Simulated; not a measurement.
# Ti2CS2 MXene bilayer (AB) in a perpendicular field

What dipole does a perpendicular field induce in the Ti2CS2 MXene bilayer (AB)? A positive field points along +c.

Method: plane-wave DFT, PBE-D3(BJ), built-in PAW (set soft_1); PAW set soft_1, in the first sound run; inputs show where later runs differ.

Most raw output is cut from this account.

## Step 1: The structure

The cell holds 10 atoms: 4 S, 4 Ti and 2 C. Cell: a = 3.100 Å, b = 3.100 Å, c = 60.617 Å, α = 90.0°, β = 90.0°, γ = 120.0°. Regions: layer 1: Ti2CS2 MXene, 5 atoms (2 S, 2 Ti and 1 C); layer 2: Ti2CS2 MXene, 5 atoms (2 S, 2 Ti and 1 C). Vacuum lies along c.

## Step 2: Relaxation

The starting cell is a guess, so the in-plane lattice and the atoms are relaxed first, with the slab cut off from its images along the normal.

input.yaml

```yaml
crystal:
  lattice:
    - [3.10024, 0.0, 0.0]
    - [-1.55012, 2.6848865978, 0.0]
    - [0.0, 0.0, 60.6169840365]
  atoms:
    - { symbol: S, position: [0.3333333333, 0.6666666667, 0.3777819099] }
    - { symbol: Ti, position: [0.6666666667, 0.3333333333, 0.4063378325] }
    - { symbol: C, position: [0.0, 0.0, 0.426518185] }
    - { symbol: Ti, position: [0.3333333333, 0.6666666667, 0.4466985375] }
    - { symbol: S, position: [0.6666666667, 0.3333333333, 0.4752544601] }
    - { symbol: S, position: [0.6666666667, 0.3333333333, 0.5247455399] }
    - { symbol: Ti, position: [0.0, 0.0, 0.5533014625] }
    - { symbol: C, position: [0.3333333333, 0.6666666667, 0.573481815] }
    - { symbol: Ti, position: [0.6666666667, 0.3333333333, 0.5936621675] }
    - { symbol: S, position: [0.0, 0.0, 0.6222180901] }
  periodic: [true, true, false]
kpoints:
  mp_grid: { grid: [12, 12, 1] }
hamiltonian:
  xc: pbe
  dispersion: d3bj
  pseudopotentials: { kind: paw, paw: { folder: soft_1 } }
scf:
  occupations: { method: fermi_dirac, width: 0.05 }
  convergence: { dr2_threshold: 1.0e-09 }
relax:
  f_tol: 0.004
  max_steps: 90
  cell: {}
output:
  write_potential: true
  write_density: true
  volumetric_format: npy
```

Run with:

```
> dft run input.yaml --threads 4 --pin off --max-ram 6144MiB --backend cpu --events-out ev --progress --plain --runs-dir out
```

Run time: 60 s. Hardware: 4 threads of Intel Xeon Platinum 8375C at 2.90GHz (Ice Lake), shared host; peak memory 1.4 GiB; 3.8 min of CPU time.

Step by step:

```
step  energy less that of the first step (eV)  largest force component (eV/Å)  volume (Å³)
   1                                   0.0000                          1.9004       504.56
   2                                  -0.6283                          0.6939       519.40
   3                                  -0.6694                          0.1199       521.96
   4                                  -0.6752                          0.0081       524.14
   5                                  -0.6752                          0.0020       524.67
  6*                                  -0.6788                          0.0022       524.67
```

Relaxation steps marked * repeat the geometry before them on a plane-wave basis chosen anew for their cell, so energy and pressure can jump there.

The run keeps the 12 symmetry operations that it works with, so distortions that break them were not tested.

| cell as run | before | after | change |
| --- | --- | --- | --- |
| a (Å) | 3.100 | 3.161 | +2.0 % |
| b (Å) | 3.100 | 3.161 | +2.0 % |

The atoms that moved most (Å, along periodic axes as changes of fractional coordinates times the final cell, across vacuum about the mean position):

```csv
atom,dx,dy,dz,length
S10,0.000,0.000,-0.270,0.270
S1,0.000,0.000,0.270,0.270
S6,0.000,0.000,0.134,0.134
S5,0.000,0.000,-0.134,0.134
Ti9,0.000,0.000,-0.090,0.090
Ti2,0.000,0.000,0.090,0.090
C3,0.000,0.000,0.071,0.071
C8,0.000,0.000,-0.071,0.071
```

Final coordinates:

```cif
data_structure
_symmetry_space_group_name_H-M 'P 1'
_symmetry_Int_Tables_number 1
_cell_length_a 3.1614
_cell_length_b 3.1614
_cell_length_c 60.6170
_cell_angle_alpha 90.000
_cell_angle_beta 90.000
_cell_angle_gamma 120.000
_cell_volume 524.67
loop_
_atom_site_label
_atom_site_type_symbol
_atom_site_fract_x
_atom_site_fract_y
_atom_site_fract_z
_atom_site_occupancy
S1 S 0.33333 0.66667 0.38224 1
Ti2 Ti 0.66667 0.33333 0.40782 1
C3 C 0.00000 0.00000 0.42769 1
Ti4 Ti 0.33333 0.66667 0.44768 1
S5 S 0.66667 0.33333 0.47304 1
S6 S 0.66667 0.33333 0.52696 1
Ti7 Ti 0.00000 0.00000 0.55232 1
C8 C 0.33333 0.66667 0.57231 1
Ti9 Ti 0.66667 0.33333 0.59218 1
S10 S 0.00000 0.00000 0.61776 1
```

Numbers from this step:

```yaml
energy_at_zero_smearing: -14123.0230 eV
```

The lattice constant a goes from 3.100 to 3.161 Å.

## Step 3: Single point, field 0

A sawtooth potential applies the field, turning back in the middle of the vacuum. With the dipole correction the typed value is the field outside the slab. The induced dipole is small, so the SCF threshold is tight.

The cell differs from the one that the last finished run ended in (c 60.617 → 32.277 Å).

input.yaml

```yaml
crystal:
  lattice:
    - [3.1614134501, 0.0, 0.0]
    - [-1.5807067251, 2.7378643597, 0.0]
    - [0.0, 0.0, 32.2766678506]
  atoms:
    - { symbol: S, position: [0.3333333333, 0.6666666667, 0.2788391925] }
    - { symbol: Ti, position: [0.6666666667, 0.3333333333, 0.3268768319] }
    - { symbol: C, position: [0.0, 0.0, 0.3642067049] }
    - { symbol: Ti, position: [0.3333333333, 0.6666666667, 0.401734744] }
    - { symbol: S, position: [0.6666666667, 0.3333333333, 0.4493756018] }
    - { symbol: S, position: [0.6666666667, 0.3333333333, 0.5506243982] }
    - { symbol: Ti, position: [0.0, 0.0, 0.598265256] }
    - { symbol: C, position: [0.3333333333, 0.6666666667, 0.6357932951] }
    - { symbol: Ti, position: [0.6666666667, 0.3333333333, 0.6731231681] }
    - { symbol: S, position: [0.0, 0.0, 0.7211608075] }
kpoints:
  mp_grid: { grid: [18, 18, 1] }
  band_path:
    path: [[0, 0, 0], [0.5, 0, 0], [0.33333333, 0.33333333, 0], [0, 0, 0]]
    npoints: 16
hamiltonian:
  xc: pbe
  dispersion: d3bj
  pseudopotentials: { kind: paw, paw: { folder: soft_1 } }
scf:
  occupations: { method: fermi_dirac, width: 0.02585 }
  convergence: { dr2_threshold: 1.0e-10 }
efield:
  axis: 3
  dipole_correction: true
  ramp_position: 0.97
  ramp_width: 0.06
  amplitude: 0
output:
  dos: { projected: true, e_range: [-6, 5] }
  bader: true
  write_potential: true
  write_density: true
  volumetric_format: npy
  elf: true
```

It took 50 s on 4 threads; peak memory 1 GiB; 3.3 min of CPU time.

This step gave:

```yaml
energy_at_zero_smearing: -14123.0106 eV
work_function_upper_face: 6.133 eV
dipole_along_the_normal: -2.05e-7 e·Å
```

Running mean over a fixed 2.5 Å (it still follows the layers) of the planar mean; the ramp of the sawtooth is left out. Table of electron's electrostatic potential energy less the Fermi level by z:

z (Å), electron's electrostatic potential energy less the Fermi level (eV) and a bar from the least value:
```
        4       6.13 ##############################
        5       6.13 ##############################
        6       6.11 ##############################
        7       5.50 #############################
        8       0.85 ###################
        9      -4.22 #########
       10      -8.41 #
       11      -8.49 #
       12      -8.86 
       13      -8.40 #
       14      -7.37 ###
       15      -1.80 ##############
       16       2.14 ######################
       17      -0.61 ################
       18      -5.81 ######
       19      -8.47 #
       20      -8.71 
       21      -8.71 
       22      -8.38 #
       23      -5.96 ######
       24      -0.58 #################
       25       4.64 ###########################
       26       6.07 ##############################
       27       6.13 ##############################
       28       6.13 ##############################
```

The density of states has structure finer than the step of the table below, so its rows give means over 0.2 eV, whole bins alone (the curve runs from -6 to 1.8 eV). Peaks (eV: height): -3.88: 22.8, -3.77: 17.7, -3.68: 11.3, -2.58: 17.3, -2.39: 15.1, -2.22: 15.9, -1.20: 11.2.

The density of states by energy, zero at the Fermi level; means over each step:

| energy (eV) | density of states (states/eV a cell) |
| --- | --- |
| -5.8 | 0 |
| -5.6 | 0.0132 |
| -5.4 | 1.15 |
| -5.2 | 1.88 |
| -5.0 | 2.22 |
| -4.8 | 2.82 |
| -4.6 | 5.34 |
| -4.4 | 7.20 |
| -4.2 | 6.77 |
| -4.0 | 4.19 |
| -3.8 | 14.9 |
| -3.6 | 5.12 |
| -3.4 | 4.05 |
| -3.2 | 5.09 |
| -3.0 | 7.16 |
| -2.8 | 7.68 |
| -2.6 | 14.2 |
| -2.4 | 13.0 |
| -2.2 | 11.1 |
| -2.0 | 8.20 |
| -1.8 | 7.39 |
| -1.6 | 8.18 |
| -1.4 | 8.67 |
| -1.2 | 8.69 |
| -1.0 | 6.49 |
| -0.8 | 6.11 |
| -0.6 | 4.09 |
| -0.4 | 2.95 |
| -0.2 | 3.02 |
| 0.0 | 2.45 |
| 0.2 | 2.52 |
| 0.4 | 2.64 |
| 0.6 | 2.91 |
| 0.8 | 3.72 |
| 1.0 | 3.06 |
| 1.2 | 2.00 |
| 1.4 | 4.26 |
| 1.6 | 4.84 |

Projected DOS per atom over height of the atomic layer and energy from the Fermi level. Layers: S Ti C Ti S S Ti C Ti S from below.

Ten even steps from '_' (0.00 states/eV) to '@' (1.69 states/eV), each cell a mean:
```
..++__++....++__++..
__::__::____::__::__
__--__--....--__--__
..::__::....::__::..
..::__::....::__::..
....__........__....
--......::::......--
++::..::++++::..::++
##--::--####--::--##
##::::--####--::::##
##------++++------##
++**@@********@@**++
####@@**++++**@@####
--::==--****--==::--
--..::..----..::..--
##--##--****--##--##
==::--::====::--::==
++::--::****::--::++
::..::..::::..::..::
..__............__..
____________________
____________________
```
Columns: height of the atomic layer (Å) from 9 to 23.3 (not evenly spaced); rows upwards: energy from the Fermi level (eV) from -5.96 to 1.78.

The electronic bands at the labelled points (eV, zero at the Fermi level):

```csv
point,band 37,band 38,band 39,band 40,band 41,band 42,band 43,band 44
Γ,0.89,0.89,0.89,0.89,0.96,1.20,1.20,1.25
halfway,-1.01,-0.65,-0.36,-0.33,0.11,0.23,1.87,1.88
M,-1.28,-1.20,-0.55,-0.40,-0.36,-0.34,2.09,2.10
halfway,-2.07,-1.86,-1.70,-1.38,0.81,0.90,2.47,2.49
K,-2.22,-2.11,-2.11,-1.71,1.96,1.96,2.14,2.19
halfway,-1.31,-1.16,-1.07,-0.89,1.04,1.17,1.17,1.28
Γ,0.89,0.89,0.89,0.89,0.96,1.20,1.20,1.25
```

Electrostatic potential energy in the ca plane at fractional y = 0.667, with atoms of S and Ti and C within 0.2 Å of it. With pseudopotentials it is smooth inside the atoms' cores, unlike the true potential.

Values in eV, 5 rows by 16 columns, each cell a mean:
```
  2   2  -2   2   7   1  -3 -10   0  -5  -6  -4   6   8   9   9
  0  -6   0   4   8   3   0  -4   0  -2  -2   1   6   8   9   9
-14 -32  -1   7   8   7   5   3 -20  -7   4   6   8   8   9   9
-18 -36  -3   7   8   7   6   4 -28 -11   5   7   8   8   9   9
 -4 -16   1   6   8   5   3  -1  -3  -1   1   3   7   8   9   9
```
Columns run along c (16.0 Å, from fractional 0.37 to 0.86 of the cell; values clipped at the 3rd and 97th percentile), rows up along a (3.2 Å). Atoms in or near the plane, at fractional coordinates: Ti at (0.40, 0.33), C at (0.64, 0.33).

ELF in the ca plane at fractional y = 0.667, with atoms of S and Ti and C within 0.2 Å of it. It is the smooth field of the valence electrons, not physical close to the nuclei.

Values, 5 rows by 16 columns, each cell a mean:
```
0.00 0.00 0.00 0.00 0.00 0.01 0.11 0.29 0.13 0.32 0.64 0.28 0.73 0.72 0.15 0.73
0.00 0.00 0.00 0.00 0.00 0.09 0.47 0.65 0.27 0.28 0.46 0.20 0.60 0.58 0.10 0.56
0.00 0.00 0.00 0.00 0.02 0.39 0.86 0.54 0.57 0.20 0.29 0.63 0.25 0.18 0.02 0.13
0.00 0.00 0.00 0.00 0.03 0.45 0.88 0.33 0.62 0.20 0.32 0.69 0.18 0.09 0.01 0.04
0.00 0.00 0.00 0.00 0.01 0.19 0.69 0.78 0.39 0.25 0.34 0.30 0.46 0.44 0.06 0.40
```
Columns run along c (16.0 Å, from fractional 0.06 to 0.55 of the cell), rows up along a (3.2 Å). Atoms in or near the plane, at fractional coordinates: S at (0.28, 0.33), Ti at (0.40, 0.33).

Valence density in the ca plane at fractional y = 0.667, with atoms of S and Ti and C within 0.2 Å of it. It is the smooth field of the valence electrons, not physical close to the nuclei.

Ten steps, logarithmic in the rise over the least value, from '0' (0 e/Å³) to '9' (10 e/Å³), each cell a mean:
```
33222334321001234433332222333344321000000000
33222334321001234433332222333344321000000000
33333333321001123332223333322333321000000000
23676422210000112222234554322222110000000000
25899621110000011111235665421111100000000000
25899621100000001111235665421111100000000000
24677422210000112221234554321222110000000000
33333333321000123332223333222233221000000000
```
Columns run along c (16.0 Å, from fractional 0.37 to 0.86 of the cell), rows up along a (3.2 Å). Atoms in or near the plane, at fractional coordinates: Ti at (0.40, 0.33), C at (0.64, 0.33).

The work function of the upper face is 6.13 eV.

## Step 4: Atoms held, field 0.1 V/Å

input.yaml, as its differences from that of step 3:

```diff
@@ -31,8 +31,6 @@
   dipole_correction: true
-  ramp_position: 0.97
-  ramp_width: 0.06
-  amplitude: 0
+  ramp_position: 0.9535
+  ramp_width: 0.0929
+  amplitude: 0.1
 output:
-  dos: { projected: true, e_range: [-6, 5] }
-  bader: true
   write_potential: true
@@ -40,2 +38 @@
   volumetric_format: npy
-  elf: true
```

Run time: 25 s. Hardware: 4 threads; peak memory 0.95 GiB.

The dipole is 0.0778 e·Å.

## Step 5: Single point, field -0.1 V/Å

input.yaml, as its differences from that of step 4:

```diff
@@ -33,3 +33,3 @@
   ramp_width: 0.0929
-  amplitude: 0.1
+  amplitude: -0.1
 output:
```

Elapsed: 25 s, on 4 threads; peak memory 0.95 GiB; 97 s of CPU time.

The dipole is -0.0778 e·Å.

## Step 6: Atoms held, field 0.2 V/Å

input.yaml, as its differences from that of step 5:

```diff
@@ -33,3 +33,3 @@
   ramp_width: 0.0929
-  amplitude: -0.1
+  amplitude: 0.2
 output:
```

Run time: 25 s. Hardware: 4 threads; peak memory 0.94 GiB.

The dipole is 0.156 e·Å.

## Step 7: Single point, field -0.2 V/Å

input.yaml, as its differences from that of step 6:

```diff
@@ -33,3 +33,3 @@
   ramp_width: 0.0929
-  amplitude: 0.2
+  amplitude: -0.2
 output:
```

Elapsed: 26 s, on 4 threads; peak memory 0.94 GiB.

The dipole is -0.156 e·Å.

## Step 8: Atoms held, field 0.35 V/Å

input.yaml, as its differences from that of step 7:

```diff
@@ -33,4 +33,6 @@
   ramp_width: 0.0929
-  amplitude: -0.2
+  amplitude: 0.35
 output:
+  dos: { projected: true, e_range: [-6, 5] }
+  bader: true
   write_potential: true
@@ -38 +40,2 @@
   volumetric_format: npy
+  elf: true
```

Run time: 51 s. Hardware: 4 threads; peak memory 0.98 GiB.

The dipole is 0.272 e·Å.

## Step 9: Response, atoms held

This step: plane-wave DFT, PBE-D3(BJ), built-in PAW (set soft_1); response to a field along the normal, atoms held; PAW set soft_1.

The dipoles give the slope, and the difference of two potentials shows where the field is screened.

Numbers from this step:

```
equivalent conductor thickness p/(ε₀AE) : 16.26 Å
distance between the outer atoms        : 14.28 Å
```

Table of dipole of the cell by applied field:

| applied field (V/Å) | dipole of the cell (e·Å) |
| --- | --- |
| -0.200 | -0.156 |
| -0.100 | -0.0778 |
| 0.000 | 0 |
| 0.100 | 0.0778 |
| 0.200 | 0.156 |
| 0.350 | 0.272 |

Local field over the applied field, running mean. From the potentials at -0.1 and 0.1 V/Å; running mean over 2.5 Å. The local field over applied field by z:

| z (Å) | local field over applied field |
| --- | --- |
| 4.5 | 0.999 |
| 5.0 | 0.997 |
| 5.5 | 0.992 |
| 6.0 | 0.975 |
| 6.5 | 0.929 |
| 7.0 | 0.829 |
| 7.5 | 0.672 |
| 8.0 | 0.493 |
| 8.5 | 0.310 |
| 9.0 | 0.154 |
| 9.5 | 0.0625 |
| 10.0 | 0.0281 |
| 10.5 | 0.0168 |
| 11.0 | 0.0176 |
| 11.5 | 0.0184 |
| 12.0 | 0.0123 |
| 12.5 | 0.00590 |
| 13.0 | 0.00227 |
| 13.5 | 0.00210 |
| 14.0 | 0.00194 |
| 14.5 | 8.4e-4 |
| 15.0 | 5.6e-4 |
| 15.5 | 5.3e-4 |
| 16.0 | 1.5e-4 |
| 16.5 | 2.8e-4 |
| 17.0 | 6.4e-4 |
| 17.5 | 5.1e-4 |
| 18.0 | 0.00138 |
| 18.5 | 0.00215 |
| 19.0 | 0.00196 |
| 19.5 | 0.00346 |
| 20.0 | 0.00860 |
| 20.5 | 0.0152 |
| 21.0 | 0.0190 |
| 21.5 | 0.0161 |
| 22.0 | 0.0202 |
| 22.5 | 0.0387 |
| 23.0 | 0.0944 |
| 23.5 | 0.217 |
| 24.0 | 0.391 |
| 24.5 | 0.575 |
| 25.0 | 0.747 |
| 25.5 | 0.881 |
| 26.0 | 0.955 |
| 26.5 | 0.984 |
| 27.0 | 0.995 |
| 27.5 | 0.998 |
| 28.0 | 1.000 |

(Continued in part 2 of 2.)

[Logs are printed without paths, hosts, clocks, repeated set-up lines and the standing remarks that a program may print on its own settings, such as how far it seeks lower states.]

[Hosts, paths, dates, database ids (printed as entryN), source tags and the programs' standing remarks are cut or masked in the printed files.]

[Maps of the electrostatic potential energy from the program leave out the sawtooth potential of an applied field or a dipole correction, so their vacuum need not be flat; planar profiles and work functions include it.]

[The density of states shown here was stored with 400 of the rows of the run's finer table, so its peaks can read low, often by over a quarter, or be missed, and its means over a window can be off by a tenth or more.]
